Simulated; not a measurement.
## A CdS/ZnSe heterostructure: alignment and tunnelling

Aim: the band alignment of CdS/ZnSe and what a thin layer of the second crystal passes. The lead is CdS zinc blende(001) and the layer set into it ZnSe zinc blende(001), on a common net of side 4.059 Å (-3.4 % and +0.0 % against typed lattice constants near PBE's). Layer spacings come from each crystal relaxed along the normal on that net, and the joins take bond lengths estimated from both crystals. The first steps treat the bulk crystals alone.

Method: PBE DFT, plane waves, PAW files, in the first sound run; inputs show where later runs differ.

## 1. Starting point

Symmetry: F-43m, No. 216, cubic system. Conventional cell: a = 5.740 Å, b = 5.740 Å, c = 5.740 Å, α = 90.00°, β = 90.00°, γ = 90.00°. Nearest to Zn lie 4 Se at 2.49 Å. Nearest to Se lie 4 Zn at 2.49 Å. Farther neighbours and most contacts between anions are not listed.

## 2. Relaxing along the normal, strain 0.0001, crystal ZnSe zinc blende(001)

The crystal is held to the common net and relaxed along the normal.

Contents of input.yaml:

```yaml
crystal:
  lattice:
    - [4.059, 0.0, 0.0]
    - [0.0, 4.059, 0.0]
    - [0.0, 0.0, 5.7397950052]
  atoms:
    - { symbol: Zn, position: [0.0, 0.0, 0.0] }
    - { symbol: Se, position: [0.5, 0.0, 0.25] }
    - { symbol: Zn, position: [0.5, 0.5, 0.5] }
    - { symbol: Se, position: [0.0, 0.5, 0.75] }
kpoints:
  mp_grid: { grid: [6, 6, 4] }
scf:
  occupations: { method: fixed }
  max_iter: 120
hamiltonian:
  xc: pbe
output: {}
relax:
  f_tol: 0.01
  max_steps: 40
  cell: { fix: [a, b, angles] }
```

The run is started by

```bash
$ dft run input.yaml --threads 4 --pin off --max-ram 10240MiB --backend cpu --events-out ev --progress --plain --runs-dir out
```

Numbers of over 12 decimals in the logs are rounded to 6 here.

Log:

```text
Engine: dft, x86_64-unknown-linux-gnu
Pseudopotentials: kind: paw
Pseudopotential: Zn, paw, valence charge 12, recommended cutoff 420 eV (normal), Zn.paw
Pseudopotential: Se, paw, valence charge 16, recommended cutoff 420 eV (normal), Se.paw
Functional definition: PBE
  parameter kappa = 0.804
  parameter beta = 0.066725
  exchange = pbe_x(kappa = kappa, mu = beta*pi^2/3)
  correlation = pbe_c(beta = beta)
Crystal: 4 atoms, lattice volume = 94.566 Å³
Basis set: ecut = 420 eV, 1875 PW (Γ), exchange–correlation on 60×60×80 points (8 copies of the dense FFT grid, shifted against one another)
Bands: 34, of which v1, the nominal top of the filled ones, is band 28 counted from 1 (27 counted from 0)
Symmetry: 16 space group operations
Space group: I-4m2 (ITA 119), of the structure as read, at distance tolerance 4.6e-5 Å
k-points: 30 of 144 (time reversal used)
Non-local potential: Zn, projectors of the file, l = 0: 2, l = 1: 2, l = 2: 3, l = 3: 1
Non-local potential: Se, projectors of the file, l = 0: 2, l = 1: 2, l = 2: 3, l = 3: 1
PAW form: soft (Blöchl's): semilocal exchange-correlation on the pseudo side does not see the compensation charge
PAW one-centre angular grid: Zn, 590 points (default); XC on 64 Gauss nodes
PAW one-centre angular grid: Se, 590 points (default); XC on 64 Gauss nodes
Initial density: superposition of atomic densities (neutral atoms: chi_scale 0, normalization atom), corrected by the library's trained network
Initial wavefunctions: pseudopotential atomic-orbital guess
Functional: x = pbe(κ = 0.804, μ = 0.219515), c = pbe(β = 0.066725)
SCF iter   1: F=—  HF=-17579.069688 eV  |F-HF|=—  |Δ(HF+E_count)|=         —  Δρ=7.41e-4  dr2=8.51e-4  ethr=1.77e-3  ⟨swp⟩=4.9  Hψ=3766  notcnv=0  defer=111
preconditioner: auto → Resta (q_TF=auto, 2.500 Å⁻¹)  ε∞=5.4  [insulator: Δε(μ)=1.130 eV  Ē_g=10.985 eV  n_scr=28 (ndim 8)  ℏωp=22.9 eV  f_vac=0.131  ε∞_Penn≈5.4]
SCF iter   2: F=—  HF=-17579.069497 eV  |F-HF|=—  |Δ(HF+E_count)|=   1.91e-4  Δρ=4.73e-4  dr2=3.15e-4  ethr=1.52e-6  ⟨swp⟩=2.0  Hψ=1549  notcnv=0  defer=120
SCF iter   3: F=—  HF=-17579.069559 eV  |F-HF|=—  |Δ(HF+E_count)|=   6.21e-5  Δρ=3.85e-4  dr2=6.80e-5  ethr=5.63e-7  ⟨swp⟩=2.0  Hψ=1563  notcnv=0  defer=90
automatic band count: iteration 3 solves 33 bands in place of 34: the levels show a gap, and the empty bands left out lie too high to hold charge; the band table lists the bands solved (type scf.n_extra_bands for more)
SCF iter   4: F=—  HF=-17579.069518 eV  |F-HF|=—  |Δ(HF+E_count)|=   4.09e-5  Δρ=1.04e-4  dr2=9.38e-6  ethr=1.22e-7  ⟨swp⟩=2.0  Hψ=1443  notcnv=0  defer=27
SCF iter   5: F=—  HF=-17579.069527 eV  |F-HF|=—  |Δ(HF+E_count)|=   8.67e-6  Δρ=4.35e-5  dr2=3.83e-6  ethr=1.68e-8  ⟨swp⟩=3.0  Hψ=1793  notcnv=0  defer=29
SCF iter   6: F=—  HF=-17579.069529 eV  |F-HF|=—  |Δ(HF+E_count)|=   1.93e-6  Δρ=1.47e-5  dr2=3.19e-7  ethr=6.84e-9  ⟨swp⟩=2.0  Hψ=1799  notcnv=0  defer=49
SCF iter   7: F=-17579.069529 eV  HF=-17579.069529 eV  |F-HF|=7.15e-8  |Δ(HF+E_count)|=   4.56e-7  Δρ=4.69e-6  dr2=3.96e-8  ethr=1.79e-10  ⟨swp⟩=4.3  Hψ=3676  notcnv=0
SCF 1 converged in 7 iterations: F = -17579.069529 eV  dr2 = 3.96e-8
  greatest PAW one-centre occupation: 1.000 electrons in one spin orbital (limit 2), on the Se atom at site 3 (counted from 0), in its partial waves of l = 2
relax step   1: F+E_penalty+E_count = -17579.06952926 eV  Δ(F+E_penalty+E_count) = +0.000e0 eV  max|allowed force component| = 1.249e-16 eV/Å  Δτ_max = 0.0000 Å  P = -0.211 GPa  Ω = 94.566 Å³  fix = [a, b, alpha, beta, gamma]  reactions: a -0.199, b -0.199 GPa  (7 SCF iters, dr2 threshold 1.00e-7 eV, accepted)
Crystal: 4 atoms, lattice volume = 94.353 Å³
Initial density: handed on by an earlier stage of this run
Initial wavefunctions: those handed on with the density
iter 1 solved again at ethr=1.68e-8 eV; its pass at ethr=3.10e-3 eV (dr2=9.39e-6 eV) is discarded
SCF iter   1: F=—  HF=-17579.069789 eV  |F-HF|=—  |Δ(HF+E_count)|=         —  Δρ=1.04e-4  dr2=9.36e-6  ethr=1.68e-8  ⟨swp⟩=3.0  Hψ=4589  notcnv=0  defer=41
automatic band count: iteration 1 solves 32 bands in place of 34: the levels show a gap, and the empty bands left out lie too high to hold charge; the band table lists the bands solved (type scf.n_extra_bands for more)
preconditioner: auto → Resta (q_TF=auto, 2.501 Å⁻¹)  ε∞=6.1  [insulator: Δε(μ)=1.141 eV  Ē_g=10.154 eV  n_scr=28 (ndim 8)  ℏωp=22.9 eV  f_vac=0.128  ε∞_Penn≈6.1]
SCF iter   2: F=—  HF=-17579.069792 eV  |F-HF|=—  |Δ(HF+E_count)|=   2.69e-6  Δρ=6.67e-5  dr2=3.76e-6  ethr=1.67e-8  ⟨swp⟩=1.0  Hψ=960  notcnv=0  defer=41
SCF iter   3: F=—  HF=-17579.069793 eV  |F-HF|=—  |Δ(HF+E_count)|=   5.89e-7  Δρ=3.62e-5  dr2=9.19e-7  ethr=6.72e-9  ⟨swp⟩=2.0  Hψ=1426  notcnv=0  defer=41
SCF iter   4: F=-17579.069792 eV  HF=-17579.069792 eV  |F-HF|=5.21e-8  |Δ(HF+E_count)|=   4.96e-7  Δρ=9.53e-6  dr2=9.80e-8  ethr=2.49e-10  ⟨swp⟩=3.0  Hψ=4006  notcnv=0
SCF 2 converged in 4 iterations: F = -17579.069792 eV  dr2 = 9.80e-8
relax step   2: F+E_penalty+E_count = -17579.06979217 eV  Δ(F+E_penalty+E_count) = -2.629e-4 eV  max|allowed force component| = 3.925e-17 eV/Å  Δτ_max = 0.0000 Å  P = -0.085 GPa  Ω = 94.353 Å³  energy of the carried Pulay correction = +6.774e-5 eV  fix = [a, b, alpha, beta, gamma]  reactions: a -0.099, b -0.099 GPa  (4 SCF iters, dr2 threshold 1.39e-7 eV, accepted)
Crystal: 4 atoms, lattice volume = 94.284 Å³
iter 1 solved again at ethr=2.52e-9 eV; its pass at ethr=3.10e-3 eV (dr2=1.41e-6 eV) is discarded
SCF iter   1: F=—  HF=-17579.069823 eV  |F-HF|=—  |Δ(HF+E_count)|=         —  Δρ=3.43e-5  dr2=1.31e-6  ethr=2.52e-9  ⟨swp⟩=3.1  Hψ=4442  notcnv=0
automatic band count: iteration 1 solves 32 bands in place of 34: the levels show a gap, and the empty bands left out lie too high to hold charge; the band table lists the bands solved (type scf.n_extra_bands for more)
preconditioner: auto → Resta (q_TF=auto, 2.501 Å⁻¹)  ε∞=6.1  [insulator: Δε(μ)=1.142 eV  Ē_g=10.157 eV  n_scr=28 (ndim 8)  ℏωp=22.9 eV  f_vac=0.128  ε∞_Penn≈6.1]
SCF iter   2: F=—  HF=-17579.069827 eV  |F-HF|=—  |Δ(HF+E_count)|=   3.78e-6  Δρ=2.33e-5  dr2=6.29e-7  ethr=2.34e-9  ⟨swp⟩=1.0  Hψ=960  notcnv=0
SCF iter   3: F=—  HF=-17579.069827 eV  |F-HF|=—  |Δ(HF+E_count)|=   2.20e-7  Δρ=1.01e-5  dr2=6.51e-8  ethr=1.12e-9  ⟨swp⟩=2.0  Hψ=1500  notcnv=0
SCF iter   4: F=—  HF=-17579.069827 eV  |F-HF|=—  |Δ(HF+E_count)|=   2.37e-8  Δρ=3.48e-6  dr2=9.72e-9  ethr=1.16e-10  ⟨swp⟩=2.0  Hψ=1440  notcnv=0
SCF iter   5: F=-17579.069827 eV  HF=-17579.069827 eV  |F-HF|=1.66e-9  |Δ(HF+E_count)|=   1.48e-8  Δρ=1.02e-6  dr2=1.17e-9  ethr=1.50e-11  ⟨swp⟩=4.0  Hψ=3564  notcnv=0
SCF 3 converged in 5 iterations: F = -17579.069827 eV  dr2 = 1.17e-9
relax step   3: F+E_penalty+E_count = -17579.06982689 eV  Δ(F+E_penalty+E_count) = -3.472e-5 eV  max|allowed force component| = 6.072e-17 eV/Å  Δτ_max = 0.0000 Å  P = -0.044 GPa  Ω = 94.284 Å³  energy of the carried Pulay correction = +8.983e-5 eV  fix = [a, b, alpha, beta, gamma]  reactions: a -0.066, b -0.066 GPa  (5 SCF iters, dr2 threshold 8.41e-9 eV, accepted)
Initial wavefunctions: pseudopotential atomic-orbital guess (no wavefunctions were taken with the density)
iter 1 solved again at ethr=3.23e-8 eV; its pass at ethr=3.10e-3 eV (dr2=1.81e-5 eV) is discarded
SCF iter   1: F=—  HF=-17579.069741 eV  |F-HF|=—  |Δ(HF+E_count)|=         —  Δρ=4.39e-6  dr2=4.98e-9  ethr=3.23e-8  ⟨swp⟩=3.0  Hψ=6630  notcnv=0  defer=118
preconditioner: auto → Resta (q_TF=auto, 2.501 Å⁻¹)  ε∞=5.4  [insulator: Δε(μ)=1.142 eV  Ē_g=10.993 eV  n_scr=28 (ndim 8)  ℏωp=22.9 eV  f_vac=0.128  ε∞_Penn≈5.4]
SCF iter   2: F=—  HF=-17579.069743 eV  |F-HF|=—  |Δ(HF+E_count)|=   2.38e-6  Δρ=5.93e-6  dr2=1.59e-8  ethr=8.89e-12  ⟨swp⟩=2.2  Hψ=1828  notcnv=0  defer=86
SCF iter   3: F=—  HF=-17579.069743 eV  |F-HF|=—  |Δ(HF+E_count)|=   1.59e-9  Δρ=1.29e-6  dr2=6.47e-10  ethr=8.89e-12  ⟨swp⟩=2.0  Hψ=1442  notcnv=0  defer=86
SCF iter   4: F=—  HF=-17579.069743 eV  |F-HF|=—  |Δ(HF+E_count)|=  1.31e-10  Δρ=2.59e-7  dr2=5.88e-11  ethr=1.16e-12  ⟨swp⟩=2.0  Hψ=1496  notcnv=0  defer=86
SCF iter   5: F=-17579.069743 eV  HF=-17579.069743 eV  |F-HF|=6.91e-11  |Δ(HF+E_count)|=  1.13e-10  Δρ=1.60e-7  dr2=2.23e-11  ethr=1.00e-12  ⟨swp⟩=4.1  Hψ=3668  notcnv=0
SCF 4 converged in 5 iterations: F = -17579.069743 eV  dr2 = 2.23e-11
relax step   4: F+E_penalty+E_count = -17579.06974320 eV  Δ(F+E_penalty+E_count) = +8.369e-5 eV  max|allowed force component| = 4.489e-17 eV/Å  Δτ_max = 0.0000 Å  P = -0.044 GPa  Ω = 94.284 Å³  fix = [a, b, alpha, beta, gamma]  reactions: a -0.066, b -0.066 GPa  stress off target by 2.81e-4 GPa on what of the cell is left free  SCF on the basis re-selected at this cell (its energy is not comparable with the rows above)  (5 SCF iters)
basis re-selected at this cell: Δ(F+E_penalty+E_count) = +8.369e-5 eV, ΔP = -0.000 GPa vs the last step (what re-selecting the basis moved, of the pressure what is left beyond the Pulay correction that the steps carried, after the strain that the cell walked since its last selection, with what the two solves' SCF thresholds leave and, on support functions, any second-order correction that the steps lacked; it is no m [...]
SCF converged after 5 iterations
Free energy (F): -17579.069743 eV
Harris-Foulkes:  -17579.069743 eV  (|F-HF|=6.91e-11)
Internal energy: -17579.069743 eV  (E = F + TS)
E sigma→0 (E₀):  -17579.069743 eV
Fermi energy:    6.313434 eV
--- Per-component energies (eV) ---
  E_band       = -783.956423
  E_kinetic    = 498.647548
  E_local      = -8887.182992  (includes V_loc(G=0)·N_el)
  E_nonlocal   = 37.409679
  E_hartree    = 4112.148458
  E_xc         = -482.031764
  E_vxc        = -299.275200  (∫ρ·V_xc dr)
  E_paw        = -7479.577181  (= ΣΔE_a)
  E_vpaw       = -357.850311  (= ΣTr[D̂ρ^β])
  E_aug_tail   = -0.001864  (compensation charges beyond the density's cutoff)
  E_ewald      = -5378.481627
  E_smearing   = -0.000000  (= −TS)
  E_closure    = 0.000000  (closes the sum)
  Σ components = -17579.069743   (vs F -17579.069743, Δ=0.00e0)
--- Forces (eV/Å), atoms counted from 1 ---
  atom   1  Zn    -0.00000000    -0.00000000     0.00000000
  atom   2  Se     0.00000000     0.00000000    -0.00000000
  atom   3  Zn    -0.00000000    -0.00000000     0.00000000
  atom   4  Se     0.00000000     0.00000000    -0.00000000
  max |Σ_I F_I| component: 7.72e-17 eV/Å
--- Stress (GPa, compression-positive) ---
       -0.065677       0.000000       0.000000
        0.000000      -0.065677      -0.000000
        0.000000       0.000000      -0.000281
  P = ⅓ Tr σ = -0.0439 GPa (-0.439 kbar)
--- Relaxed structure (3 steps of the walk, 3 accepted, 1 SCFs on fresh bases) ---
  F+E_penalty+E_count = -17579.06974320 eV   max|allowed force component| = 4.489e-17 eV/Å   (the final SCF, on the basis selected at the relaxed cell)
  cell:  # Å, volume = 94.2841 Å³
    - [4.059, 0, 0]
    - [0, 4.059, 0]
    - [0, 0, 5.722693]
  atoms:
    - { symbol: Zn, position: [0, 0, 0] }
    - { symbol: Se, position: [0.500000, 0, 0.25] }
    - { symbol: Zn, position: [0.500000, 0.500000, 0.5] }
    - { symbol: Se, position: [0, 0.500000, 0.75] }
```

Elapsed: 14 s, on 4 threads of Intel Xeon Platinum 8124M at 3.00GHz (Skylake/Cascade Lake), shared host; peak memory 0.49 GiB; 24 s of CPU time.

Relaxation path:

| step | energy less that of the first step (eV) | largest force component (eV/Å) | pressure (GPa) | volume (Å³) |
| --- | --- | --- | --- | --- |
| 1 | 0.0000 | 0.0000 | -0.21 | 94.57 |
| 2 | -0.0003 | 0.0000 | -0.09 | 94.35 |
| 3 | -0.0003 | 0.0000 | -0.04 | 94.28 |
| 4* | -0.0002 | 0.0000 | -0.04 | 94.28 |

Relaxation steps marked * repeat the geometry before them on a plane-wave basis chosen anew for their cell, so energy and pressure can jump there.

The run keeps the 16 symmetry operations that it works with, so distortions that break them were not tested.

| cell as run | before | after | change |
| --- | --- | --- | --- |
| a (Å) | 4.059 | 4.059 | +0.0 % |
| b (Å) | 4.059 | 4.059 | +0.0 % |
| c (Å) | 5.740 | 5.723 | -0.3 % |
| volume (Å³/atom) | 23.64 | 23.57 | -0.3 % |

The relaxed structure:

```xyz
4
Lattice="4.0590 0.0000 0.0000 0.0000 4.0590 0.0000 0.0000 0.0000 5.7227" Properties=species:S:1:pos:R:3 pbc="T T T"
Zn    0.0000    0.0000    0.0000
Se    2.0295    0.0000    1.4307
Zn    2.0295    2.0295    2.8613
Se    0.0000    2.0295    4.2920
```

Numbers from this step:

```
free energy  : -17579.0697 eV
Fermi energy : 6.313 eV
pressure     : -0.04388 GPa
```

The cell shrank by 0.3 % in volume.

## 3. Band edges, strain 0.0001, crystal ZnSe zinc blende(001)

The band edges of this cell are searched, off the mesh as well.

input.yaml: that of step 2 with these lines changed.

```diff
@@ -4,3 +4,3 @@
     - [0.0, 4.059, 0.0]
-    - [0.0, 0.0, 5.7397950052]
+    - [0.0, 0.0, 5.7226931618]
   atoms:
@@ -12,2 +12,3 @@
   mp_grid: { grid: [6, 6, 4] }
+  band_path: { path: [VBM, CBM], npoints: 24 }
 scf:
@@ -17,6 +18,7 @@
   xc: pbe
-output: {}
-relax:
-  f_tol: 0.01
-  max_steps: 40
-  cell: { fix: [a, b, angles] }
+output:
+  eigenvalues: true
+checkpoint:
+  write: ZnSe.run
+  compress: false
+  write_wavefunctions: false
```

Log:

```text
[...]
Crystal: 4 atoms, lattice volume = 94.284 Å³
Basis set: ecut = 420 eV, 1875 PW (Γ)
Bands: 34, of which v1, the nominal top of the filled ones, is band 28 counted from 1 (27 counted from 0)
Symmetry: 16 space group operations
[...]
k-points: 30 of 144 (time reversal used)
[...]
SCF iter   1: F=—  HF=-17579.069974 eV  |F-HF|=—  |Δ(HF+E_count)|=         —  Δρ=7.55e-4  dr2=8.20e-4  ethr=1.77e-3  ⟨swp⟩=4.9  Hψ=3758  notcnv=0  defer=111
[...]
SCF iter   7: F=-17579.069772 eV  HF=-17579.069772 eV  |F-HF|=8.31e-8  |Δ(HF+E_count)|=   9.83e-7  Δρ=6.05e-6  dr2=3.89e-8  ethr=1.79e-10  ⟨swp⟩=6.4  Hψ=4469  notcnv=0
SCF 1 converged in 7 iterations: F = -17579.069772 eV  dr2 = 3.89e-8
[...]
NSCF: frozen V_eff on 40 k-points
[...]
SCF converged after 7 iterations
Free energy (F): -17579.069772 eV
[...]
Internal energy: -17579.069772 eV  (E = F + TS)
E sigma→0 (E₀):  -17579.069772 eV
Fermi energy:    6.313507 eV
[...]
--- Band table (eV; the first three rows and the last of 30) ---
  k-point 0: bands = [... 24 lower, 4.2347, 6.3030, 6.3030, 6.3135, 7.4553, 9.3652, 9.7502, 12.1245, ... 2 higher]
  k-point 1: bands = [... 24 lower, 4.4792, 5.0004, 5.9054, 5.9054, 8.8805, 9.5967, 10.0247, 11.3880, ... 2 higher]
  k-point 2: bands = [... 24 lower, 5.1245, 5.1245, 5.1245, 5.1245, 10.1345, 10.1345, 10.3479, 10.3479, ... 2 higher]
  k-point 29: bands = [... 24 lower, 3.6896, 3.6896, 3.8042, 3.8042, 11.7102, 11.7102, 11.8030, 11.8030, ... 2 higher]
```

Run time: 6.1 s. Hardware: 4 threads; peak memory 0.47 GiB; 22 s of CPU time.

This step gave:

| Property | Result |
| --- | --- |
| free energy | -17579.0698 eV |
| Fermi energy | 6.314 eV |
| gap on the k-mesh | 1.142 eV |
| gap on path | 1.142 eV, by band count; negative where bands overlap |
| edge places on path | 0, 0 1/A along the path |

Levels at VBM (eV): -6.43, -6.43, -6.43, -6.38, -6.20, -6.20, -6.09, -6.09, -6.04, -5.92, -4.59, -2.08, -2.08, -0.01, -0.01, 0.00, 1.14, 3.05, 3.44, 5.81, 5.81, 5.81.

The searched edges give 1.14 eV, as on the mesh.

[end of part 1 of 5]

[Logs are printed without paths, hosts, clocks, repeated set-up lines and the standing remarks that a program may print on its own settings, such as how far it seeks lower states.]

[Hosts, paths, dates, database ids (printed as entryN), source tags and the programs' standing remarks are cut or masked in the printed files.]
